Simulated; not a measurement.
# Simulated STM of Ir(110)-(1x2) missing row

Aim: Tersoff-Hamann images and vacuum spectra of Ir(110)-(1x2) missing row.

Method: plane-wave DFT, PBE-D3(BJ), built-in PAW, in the first sound run; inputs show where later runs differ.

### 1. The structure

The cell holds 9 atoms: 9 Ir. Cell: a = 7.680 Å, b = 2.715 Å, c = 22.431 Å, α = 90.0°, β = 90.0°, γ = 90.0°. Vacuum lies along c.

### 2. Relaxing the slab

The structure is relaxed first, because levels and dipoles at a surface follow the positions of the outer atoms.

input.yaml reads:

```yaml
crystal:
  lattice:
    - [7.68, 0.0, 0.0]
    - [0.0, 2.7152900398, 0.0]
    - [0.0, 0.0, 22.4305800795]
  atoms:
    - { symbol: Ir, position: [0.0, 0.0, 0.3789469541] }
    - { symbol: Ir, position: [0.5, 0.0, 0.3789469541] }
    - { symbol: Ir, position: [0.25, 0.5, 0.4394734771] }
    - { symbol: Ir, position: [0.75, 0.5, 0.4394734771] }
    - { symbol: Ir, position: [0.0, 0.0, 0.5] }
    - { symbol: Ir, position: [0.5, 0.0, 0.5] }
    - { symbol: Ir, position: [0.25, 0.5, 0.5605265229] }
    - { symbol: Ir, position: [0.75, 0.5, 0.5605265229] }
    - { symbol: Ir, position: [0.0, 0.0, 0.6210530459] }
kpoints:
  mp_grid: { grid: [4, 10, 1] }
hamiltonian:
  xc: pbe
  dispersion: d3bj
scf:
  occupations: { method: fermi_dirac, width: 0.1 }
  convergence: { dr2_threshold: 1.0e-08 }
efield:
  axis: 3
  dipole_correction: true
  ramp_position: 0.97
  ramp_width: 0.06
relax:
  f_tol: 0.015
  max_steps: 90
  constraints: [{ sites: [0, 1, 2, 3] }]
output:
  write_potential: true
  write_density: true
  volumetric_format: npy
```

Command:

```sh
> dft run input.yaml --threads 4 --pin off --max-ram 6144MiB --backend cpu --events-out ev --progress --plain --runs-dir out
```

Numbers of over 12 decimals in the logs are rounded to 6 here.

What it wrote:

```text
Engine: dft, x86_64-unknown-linux-gnu
Pseudopotentials: kind: paw
Pseudopotential: Ir, paw, valence charge 17, recommended cutoff 420 eV (normal), Ir.paw
Functional definition: PBE
  parameter kappa = 0.804
  parameter beta = 0.066725
  exchange = pbe_x(kappa = kappa, mu = beta*pi^2/3)
  correlation = pbe_c(beta = beta)
Crystal: 9 atoms, lattice volume = 467.754 Å³
Basis set: ecut = 420 eV, 9199 PW (Γ), exchange–correlation on 108×40×300 points (8 copies of the dense FFT grid, shifted against one another)
Bands: 92, of which v1, the nominal top of the filled ones, is band 77 counted from 1 (76 counted from 0)
Symmetry: 4 space group operations
Space group: Pmm2 (ITA 25), of the structure as read, at distance tolerance 7.8e-5 Å
k-points: 18 of 40
Non-local potential: Ir, projectors of the file, l = 0: 3, l = 1: 2, l = 2: 2, l = 3: 1
PAW form: soft (Blöchl's): semilocal exchange-correlation on the pseudo side does not see the compensation charge
PAW one-centre angular grid: Ir, 590 points (default); XC on 64 Gauss nodes
Initial density: superposition of atomic densities (neutral atoms: chi_scale 0, normalization atom), corrected by the library's trained network
Initial wavefunctions: pseudopotential atomic-orbital guess
Functional: x = pbe(κ = 0.804, μ = 0.219515), c = pbe(β = 0.066725)
SCF iter   1: F=—  HF=-107414.109503 eV  |F-HF|=—  |Δ(HF+E_count)|=         —  Δρ=7.94e-3  dr2=1.09e0  ethr=1.77e-3  p=-0.015 e·Å  D=-5.98e-3 V/Å  ΔV_dip=0.13 eV  dr2_dipole=1.81e-1  V_vac-E_F(+/−)=4.93/4.80 eV  ⟨swp⟩=8.7  Hψ=7265  notcnv=0  defer=11
efield: sawtooth ramp at fractional position 0.9700 (set: `efield.ramp_position`, or a place that a band, a saddle search or an elastic batch's reference lends), width 0.0600; the density the first Hamiltonian is built on has a dipole p = -0.015 e·Å; the dipole correction subtracts the counter field D = -5.98e-3 V/Å, which shifts the + side's vacuum level by +0.13 eV against the − side's; the planar-averaged density in the ramp window peaks in size at 1.0e-5 e/Å³
preconditioner: auto → LDOS  [metal: Δε(μ)=0.029 eV  Ē_g=5.537 eV  σ=0.100 eV  W_gap=0.07  n_scr=68 (ndim 8)  ℏωp=15.5 eV  f_vac=0.637  D(μ)=14.17/eV (n_scr^D=74)  β→1.0]
SCF iter   2: F=—  HF=-107414.095284 eV  |F-HF|=—  |Δ(HF+E_count)|=   1.42e-2  Δρ=3.28e-3  dr2=5.51e-2  ethr=7.11e-4  p=-0.021 e·Å  D=-8.13e-3 V/Å  ΔV_dip=0.18 eV  dr2_dipole=3.97e-3  V_vac-E_F(+/−)=5.07/4.89 eV  ⟨swp⟩=2.2  Hψ=2074  notcnv=0  defer=24
SCF iter   3: F=—  HF=-107414.087793 eV  |F-HF|=—  |Δ(HF+E_count)|=   7.49e-3  Δρ=1.12e-3  dr2=8.04e-3  ethr=3.60e-5  p=-0.022 e·Å  D=-8.48e-3 V/Å  ΔV_dip=0.19 eV  dr2_dipole=1.89e-4  V_vac-E_F(+/−)=5.11/4.92 eV  ⟨swp⟩=2.0  Hψ=2418  notcnv=0  defer=24
SCF iter   4: F=—  HF=-107414.086882 eV  |F-HF|=—  |Δ(HF+E_count)|=   9.11e-4  Δρ=2.16e-4  dr2=6.39e-4  ethr=5.25e-6  p=-0.023 e·Å  D=-8.79e-3 V/Å  ΔV_dip=0.20 eV  dr2_dipole=2.89e-7  V_vac-E_F(+/−)=5.13/4.94 eV  ⟨swp⟩=1.6  Hψ=1865  notcnv=0  defer=24
SCF iter   5: F=—  HF=-107414.086945 eV  |F-HF|=—  |Δ(HF+E_count)|=   6.32e-5  Δρ=9.83e-5  dr2=6.08e-5  ethr=4.17e-7  p=-0.023 e·Å  D=-8.78e-3 V/Å  ΔV_dip=0.20 eV  dr2_dipole=5.54e-7  V_vac-E_F(+/−)=5.15/4.95 eV  ⟨swp⟩=2.1  Hψ=2533  notcnv=0  defer=24
SCF iter   6: F=—  HF=-107414.086883 eV  |F-HF|=—  |Δ(HF+E_count)|=   6.19e-5  Δρ=2.80e-5  dr2=6.71e-6  ethr=3.97e-8  p=-0.023 e·Å  D=-8.81e-3 V/Å  ΔV_dip=0.20 eV  dr2_dipole=8.81e-9  V_vac-E_F(+/−)=5.15/4.95 eV  ⟨swp⟩=3.1  Hψ=3587  notcnv=0  defer=24
SCF iter   7: F=—  HF=-107414.086841 eV  |F-HF|=—  |Δ(HF+E_count)|=   4.23e-5  Δρ=1.46e-5  dr2=2.44e-6  ethr=4.39e-9  p=-0.023 e·Å  D=-8.78e-3 V/Å  ΔV_dip=0.20 eV  dr2_dipole=8.24e-9  V_vac-E_F(+/−)=5.15/4.95 eV  ⟨swp⟩=2.1  Hψ=2507  notcnv=0  defer=24
SCF iter   8: F=—  HF=-107414.086841 eV  |F-HF|=—  |Δ(HF+E_count)|=   2.30e-7  Δρ=5.58e-6  dr2=2.68e-7  ethr=1.60e-9  p=-0.023 e·Å  D=-8.76e-3 V/Å  ΔV_dip=0.20 eV  dr2_dipole=6.69e-9  V_vac-E_F(+/−)=5.15/4.95 eV  ⟨swp⟩=2.1  Hψ=2381  notcnv=0  defer=24
SCF iter   9: F=—  HF=-107414.086841 eV  |F-HF|=—  |Δ(HF+E_count)|=   6.27e-8  Δρ=2.21e-6  dr2=5.38e-8  ethr=1.75e-10  p=-0.023 e·Å  D=-8.75e-3 V/Å  ΔV_dip=0.20 eV  dr2_dipole=7.16e-11  V_vac-E_F(+/−)=5.15/4.96 eV  ⟨swp⟩=3.2  Hψ=3272  notcnv=0  defer=24
SCF iter  10: F=-107414.086841 eV  HF=-107414.086841 eV  |F-HF|=3.68e-8  |Δ(HF+E_count)|=   5.54e-8  Δρ=1.02e-6  dr2=8.12e-9  ethr=6.54e-12  p=-0.023 e·Å  D=-8.75e-3 V/Å  ΔV_dip=0.20 eV  dr2_dipole=8.08e-12  V_vac-E_F(+/−)=5.15/4.96 eV  ⟨swp⟩=8.3  Hψ=12064  notcnv=0
SCF 1 converged in 10 iterations: F = -107414.086841 eV  dr2 = 8.12e-9
  greatest PAW one-centre occupation: 1.000 electrons in one spin orbital (limit 2), on the Ir atom at site 5 (counted from 0), in its partial waves of l = 0
relax step   1: F+E_penalty+E_count = -107414.08684077 eV  Δ(F+E_penalty+E_count) = +0.000e0 eV  max|allowed force component| = 1.716e0 eV/Å  Δτ_max = 0.0000 Å  (10 SCF iters, accepted)
Initial density: handed on by an earlier stage of this run
Initial wavefunctions: those handed on with the density
iter 1 solved again at ethr=1.61e-3 eV; its pass at ethr=3.10e-3 eV (dr2=2.47e0 eV) is discarded
SCF iter   1: F=—  HF=-107414.318292 eV  |F-HF|=—  |Δ(HF+E_count)|=         —  Δρ=9.93e-3  dr2=2.04e0  ethr=1.61e-3  p=-0.023 e·Å  D=-8.75e-3 V/Å  ΔV_dip=0.20 eV  dr2_dipole=4.32e-1  V_vac-E_F(+/−)=5.13/4.94 eV  ⟨swp⟩=1.2  Hψ=5646  notcnv=0  defer=17
efield: sawtooth ramp at fractional position 0.9700 (set: `efield.ramp_position`, or a place that a band, a saddle search or an elastic batch's reference lends), width 0.0600; the density the first Hamiltonian is built on has a dipole p = -0.023 e·Å; the dipole correction subtracts the counter field D = -8.75e-3 V/Å, which shifts the + side's vacuum level by +0.20 eV against the − side's; the planar-averaged density in the ramp window peaks in size at 1.9e-6 e/Å³
preconditioner: auto → LDOS  [metal: Δε(μ)=0.020 eV  Ē_g=5.679 eV  σ=0.100 eV  W_gap=0.05  n_scr=68 (ndim 8)  ℏωp=15.5 eV  f_vac=0.643  D(μ)=13.95/eV (n_scr^D=70)  β→1.0]
SCF iter   2: F=—  HF=-107414.266762 eV  |F-HF|=—  |Δ(HF+E_count)|=   5.15e-2  Δρ=3.62e-3  dr2=1.38e-1  ethr=1.33e-3  p=-0.002 e·Å  D=-8.00e-4 V/Å  ΔV_dip=0.02 eV  dr2_dipole=1.20e-2  V_vac-E_F(+/−)=4.96/4.94 eV  ⟨swp⟩=2.2  Hψ=2557  notcnv=0  defer=18
SCF iter   3: F=—  HF=-107414.250353 eV  |F-HF|=—  |Δ(HF+E_count)|=   1.64e-2  Δρ=1.86e-3  dr2=4.38e-2  ethr=9.00e-5  p=-0.017 e·Å  D=-6.42e-3 V/Å  ΔV_dip=0.14 eV  dr2_dipole=1.52e-4  V_vac-E_F(+/−)=5.07/4.93 eV  ⟨swp⟩=2.7  Hψ=3111  notcnv=0  defer=20
[...]
SCF iter   7: F=—  HF=-107414.263103 eV  |F-HF|=—  |Δ(HF+E_count)|=   3.06e-5  Δρ=3.62e-6  dr2=6.15e-8  ethr=4.02e-10  p=-0.023 e·Å  D=-8.73e-3 V/Å  ΔV_dip=0.20 eV  dr2_dipole=2.19e-9  V_vac-E_F(+/−)=5.09/4.90 eV  ⟨swp⟩=2.4  Hψ=2803  notcnv=0  defer=25
SCF iter   8: F=—  HF=-107414.263103 eV  |F-HF|=—  |Δ(HF+E_count)|=   2.96e-7  Δρ=1.15e-6  dr2=1.01e-8  ethr=6.54e-12  p=-0.023 e·Å  D=-8.74e-3 V/Å  ΔV_dip=0.20 eV  dr2_dipole=5.91e-10  V_vac-E_F(+/−)=5.09/4.90 eV  ⟨swp⟩=10.9  Hψ=12737  notcnv=0
SCF iter   9: F=-107414.263103 eV  HF=-107414.263103 eV  |F-HF|=1.72e-8  |Δ(HF+E_count)|=   2.02e-8  Δρ=4.45e-7  dr2=1.67e-9  ethr=6.54e-12  p=-0.023 e·Å  D=-8.75e-3 V/Å  ΔV_dip=0.20 eV  dr2_dipole=2.63e-13  V_vac-E_F(+/−)=5.09/4.90 eV  ⟨swp⟩=9.9  Hψ=11306  notcnv=0
SCF 3 converged in 9 iterations: F = -107414.263103 eV  dr2 = 1.67e-9
relax step   3: F+E_penalty+E_count = -107414.26310324 eV  Δ(F+E_penalty+E_count) = -2.183e-2 eV  max|allowed force component| = 1.801e-1 eV/Å  Δτ_max = 0.0265 Å  (9 SCF iters, accepted)
[...]
relax step   4: F+E_penalty+E_count = -107414.26386538 eV  Δ(F+E_penalty+E_count) = -7.621e-4 eV  max|allowed force component| = 4.879e-2 eV/Å  Δτ_max = 0.0107 Å  (8 SCF iters, accepted)
SCF iter   1: F=—  HF=-107414.264274 eV  |F-HF|=—  |Δ(HF+E_count)|=         —  Δρ=2.56e-4  dr2=1.05e-3  ethr=9.29e-6  p=-0.025 e·Å  D=-9.54e-3 V/Å  ΔV_dip=0.21 eV  dr2_dipole=2.25e-4  V_vac-E_F(+/−)=5.10/4.89 eV  ⟨swp⟩=2.0  Hψ=2778  notcnv=0  defer=24
efield: sawtooth ramp at fractional position 0.9700 (set: `efield.ramp_position`, or a place that a band, a saddle search or an elastic batch's reference lends), width 0.0600; the density the first Hamiltonian is built on has a dipole p = -0.025 e·Å; the dipole correction subtracts the counter field D = -9.54e-3 V/Å, which shifts the + side's vacuum level by +0.21 eV against the − side's; the planar-averaged density in the ramp window peaks in size at 2.2e-6 e/Å³
preconditioner: auto → LDOS  [metal: Δε(μ)=0.039 eV  Ē_g=5.672 eV  σ=0.100 eV  W_gap=0.10  n_scr=68 (ndim 8)  ℏωp=15.5 eV  f_vac=0.642  D(μ)=13.92/eV (n_scr^D=70)  β→1.0]
SCF iter   2: F=—  HF=-107414.264244 eV  |F-HF|=—  |Δ(HF+E_count)|=   2.96e-5  Δρ=8.19e-5  dr2=7.21e-5  ethr=6.86e-7  p=-0.024 e·Å  D=-9.45e-3 V/Å  ΔV_dip=0.21 eV  dr2_dipole=9.87e-7  V_vac-E_F(+/−)=5.10/4.89 eV  ⟨swp⟩=2.0  Hψ=2554  notcnv=0  defer=24
SCF iter   3: F=—  HF=-107414.264210 eV  |F-HF|=—  |Δ(HF+E_count)|=   3.47e-5  Δρ=7.99e-5  dr2=9.51e-5  ethr=4.71e-8  p=-0.025 e·Å  D=-9.53e-3 V/Å  ΔV_dip=0.21 eV  dr2_dipole=4.31e-7  V_vac-E_F(+/−)=5.11/4.89 eV  ⟨swp⟩=2.6  Hψ=3387  notcnv=0  defer=24
SCF iter   4: F=—  HF=-107414.264200 eV  |F-HF|=—  |Δ(HF+E_count)|=   9.34e-6  Δρ=1.25e-5  dr2=1.90e-6  ethr=4.71e-8  p=-0.024 e·Å  D=-9.47e-3 V/Å  ΔV_dip=0.21 eV  dr2_dipole=8.48e-9  V_vac-E_F(+/−)=5.10/4.89 eV  ⟨swp⟩=2.1  Hψ=2835  notcnv=0  defer=24
SCF iter   5: F=—  HF=-107414.264143 eV  |F-HF|=—  |Δ(HF+E_count)|=   5.69e-5  Δρ=3.66e-6  dr2=1.41e-7  ethr=1.24e-9  p=-0.025 e·Å  D=-9.48e-3 V/Å  ΔV_dip=0.21 eV  dr2_dipole=7.02e-9  V_vac-E_F(+/−)=5.11/4.89 eV  ⟨swp⟩=2.9  Hψ=3127  notcnv=0  defer=24
SCF iter   6: F=—  HF=-107414.264144 eV  |F-HF|=—  |Δ(HF+E_count)|=   1.77e-7  Δρ=1.23e-6  dr2=1.39e-8  ethr=9.20e-11  p=-0.025 e·Å  D=-9.48e-3 V/Å  ΔV_dip=0.21 eV  dr2_dipole=4.75e-10  V_vac-E_F(+/−)=5.11/4.89 eV  ⟨swp⟩=2.4  Hψ=2665  notcnv=0  defer=24
SCF iter   7: F=-107414.264144 eV  HF=-107414.264144 eV  |F-HF|=7.14e-9  |Δ(HF+E_count)|=   4.33e-8  Δρ=3.99e-7  dr2=1.20e-9  ethr=6.54e-12  p=-0.025 e·Å  D=-9.48e-3 V/Å  ΔV_dip=0.21 eV  dr2_dipole=9.49e-13  V_vac-E_F(+/−)=5.11/4.89 eV  ⟨swp⟩=10.1  Hψ=11757  notcnv=0
SCF 5 converged in 7 iterations: F = -107414.264144 eV  dr2 = 1.20e-9
relax step   5: F+E_penalty+E_count = -107414.26414370 eV  Δ(F+E_penalty+E_count) = -2.783e-4 eV  max|allowed force component| = 1.048e-2 eV/Å  Δτ_max = 0.0041 Å  (7 SCF iters, accepted)
NSCF: frozen V_eff on 18 k-points
the band table was solved once a step of the walk had ended and its energy, with any forces and stress, was formed, with the checks that follow a solve (8233 applications of the Hamiltonian). They found nothing against the state; the energy, forces and stress were not computed again (output.eigenvalues in the input reference)
WARN: The output density's exchange-correlation potential varies sharply where the density is thin. Do not read a vacuum level from v_tot or v_xc, or from such a field of the output density. On a cell that repeats whose density bears no net charge and no dipole along the vacuum's axis use v_es (v_loc + v_h of the components); under efield.dipole_correction with no amplitude use v_es + v_field, which holds any externa [...]
SCF converged after 7 iterations
Free energy (F): -107414.264144 eV
Harris-Foulkes:  -107414.264144 eV  (|F-HF|=7.14e-9)
Internal energy: -107413.806862 eV  (E = F + TS)
E sigma→0 (E₀):  -107414.035503 eV
Entropy (-TS):   -0.457282 eV (-50.809 meV/atom)
Fermi energy:    3.333255 eV
Dipole field:    D = -0.009478 V/Å  (p = -0.024501 e·Å, saw-weighted, corrected)
Work function:   Φ+ = 5.1052 eV   Φ− = 4.8926 eV
Levels:          The Fermi level and band energies are counted from a zero that moves with the ramp; work functions are not
--- Per-component energies (eV) ---
  E_band       = -4095.281759
  E_kinetic    = 5590.966524
  E_local      = -211526.412141  (includes V_loc(G=0)·N_el)
  E_nonlocal   = 660.063831
  E_hartree    = 102976.472328
  E_xc         = -2399.404923
  E_vxc        = -2683.767896  (∫ρ·V_xc dr)
  E_paw        = -83011.675341  (= ΣΔE_a)
  E_vpaw       = -2088.591695  (= ΣTr[D̂ρ^β])
  E_aug_tail   = 0.000520  (compensation charges beyond the density's cutoff)
  E_efield     = 0.000116  (sawtooth field / dipole correction)
  E_vefield    = -0.486185  (∫n·V_field dr)
  E_ewald      = 80300.227411
  E_disp       = -4.045186  (pairwise vdW)
  E_smearing   = -0.457282  (= −TS)
  E_closure    = -0.000000  (closes the sum)
  Σ components = -107414.264144   (vs F -107414.264144, Δ=0.00e0)
--- Forces (eV/Å), atoms counted from 1 ---
  atom   1  Ir     0.00000000     0.00000000     0.88102589
  atom   2  Ir     0.00000000     0.00000000     1.39575305
  atom   3  Ir     0.21843793    -0.00000000    -1.14190708
  atom   4  Ir    -0.21843793    -0.00000000    -1.14190708
  atom   5  Ir     0.00000000    -0.00000000    -0.00324890
  atom   6  Ir     0.00000000     0.00000000     0.00736020
  atom   7  Ir    -0.01047516     0.00000000    -0.00209963
  atom   8  Ir     0.01047516    -0.00000000    -0.00209963
  atom   9  Ir     0.00000000     0.00000000     0.00713338
  max |Σ_I F_I| component: 1.02e-5 eV/Å
--- Band table (eV; the first three rows and the last of 18) ---
  k-point 0: bands = [... 73 lower, 2.6380, 2.7402, 3.1698, 3.2442, 3.3836, 3.4773, 3.5491, 3.7345, ... 11 higher]
  k-point 1: bands = [... 73 lower, 2.6980, 2.7833, 2.9521, 2.9728, 3.1034, 3.3143, 3.4043, 3.5036, ... 11 higher]
  k-point 2: bands = [... 73 lower, 2.5400, 2.7018, 2.8041, 2.8450, 3.0531, 3.2403, 3.4401, 3.5652, ... 11 higher]
  k-point 17: bands = [... 73 lower, 3.3802, 3.5806, 3.6294, 4.2253, 4.3999, 4.4004, 4.5590, 4.7286, ... 11 higher]
--- Relaxed structure (5 steps of the walk, 5 accepted, 0 SCFs on fresh bases) ---
  F+E_penalty+E_count = -107414.26414370 eV   max|allowed force component| = 1.048e-2 eV/Å
  atoms:
    - { symbol: Ir, position: [0.0, 0.0, 0.3789469541] }
    - { symbol: Ir, position: [0.5, 0.0, 0.3789469541] }
    - { symbol: Ir, position: [0.25, 0.500000, 0.4394734771] }
    - { symbol: Ir, position: [0.75, 0.500000, 0.4394734771] }
    - { symbol: Ir, position: [0.0, -1.7514922411675614e-18, 0.496181] }
    - { symbol: Ir, position: [0.5, 3.8736715710706165e-19, 0.500845] }
    - { symbol: Ir, position: [0.248890, 0.500000, 0.559362] }
    - { symbol: Ir, position: [0.751110, 0.500000, 0.559362] }
    - { symbol: Ir, position: [0.0, -3.771596161683511e-18, 0.612828] }
```

Wall time 44 s (4 threads of Intel Xeon 6975P-C (Granite Rapids), shared host); peak memory 1.4 GiB; 2.8 min of CPU time.

The steps of the relaxation:

```
step  energy less that of the first step (eV)  largest force component (eV/Å)
   1                                   0.0000                          1.7161
   2                                  -0.1544                          0.6831
   3                                  -0.1763                          0.1801
   4                                  -0.1770                          0.0488
   5                                  -0.1773                          0.0105
```

Forces are held to the 4 operations that the run works with; a distortion that breaks them can't arise in this run.

The atoms that moved most (Å):

```
atom      dx     dy      dz  length
 Ir9   0.000  0.000  -0.184   0.184
 Ir5   0.000  0.000  -0.086   0.086
 Ir8   0.009  0.000  -0.026   0.027
 Ir7  -0.009  0.000  -0.026   0.027
 Ir6   0.000  0.000   0.019   0.019
```

The relaxed structure:

```cif
data_structure
_symmetry_space_group_name_H-M 'P 1'
_symmetry_Int_Tables_number 1
_cell_length_a 7.6800
_cell_length_b 2.7153
_cell_length_c 22.4306
_cell_angle_alpha 90.000
_cell_angle_beta 90.000
_cell_angle_gamma 90.000
_cell_volume 467.75
loop_
_atom_site_label
_atom_site_type_symbol
_atom_site_fract_x
_atom_site_fract_y
_atom_site_fract_z
_atom_site_occupancy
Ir1 Ir 0.00000 0.00000 0.37895 1
Ir2 Ir 0.50000 0.00000 0.37895 1
Ir3 Ir 0.25000 0.50000 0.43947 1
Ir4 Ir 0.75000 0.50000 0.43947 1
Ir5 Ir 0.00000 0.00000 0.49618 1
Ir6 Ir 0.50000 0.00000 0.50084 1
Ir7 Ir 0.24889 0.50000 0.55936 1
Ir8 Ir 0.75111 0.50000 0.55936 1
Ir9 Ir 0.00000 0.00000 0.61283 1
```

Numbers from this step:

- energy at zero smearing: -107414.0355 eV
- work function, upper face: 5.105 eV
- work function, lower face: 4.893 eV
- dipole along the normal: -0.02450 e·Å
- step between the vacuum levels: 0.2126 eV

The relaxation took 5 steps and lowered the energy by 0.18 eV; the largest force on the free atoms ends at 0.010 eV/Å.

The work function of the upper face is 5.11 eV.

(Continued in part 2 of 3.)

[Logs are printed without paths, hosts, clocks, repeated set-up lines and the standing remarks that a program may print on its own settings, such as how far it seeks lower states.]

[Hosts, paths, dates, database ids (printed as entryN), source tags and the programs' standing remarks are cut or masked in the printed files.]
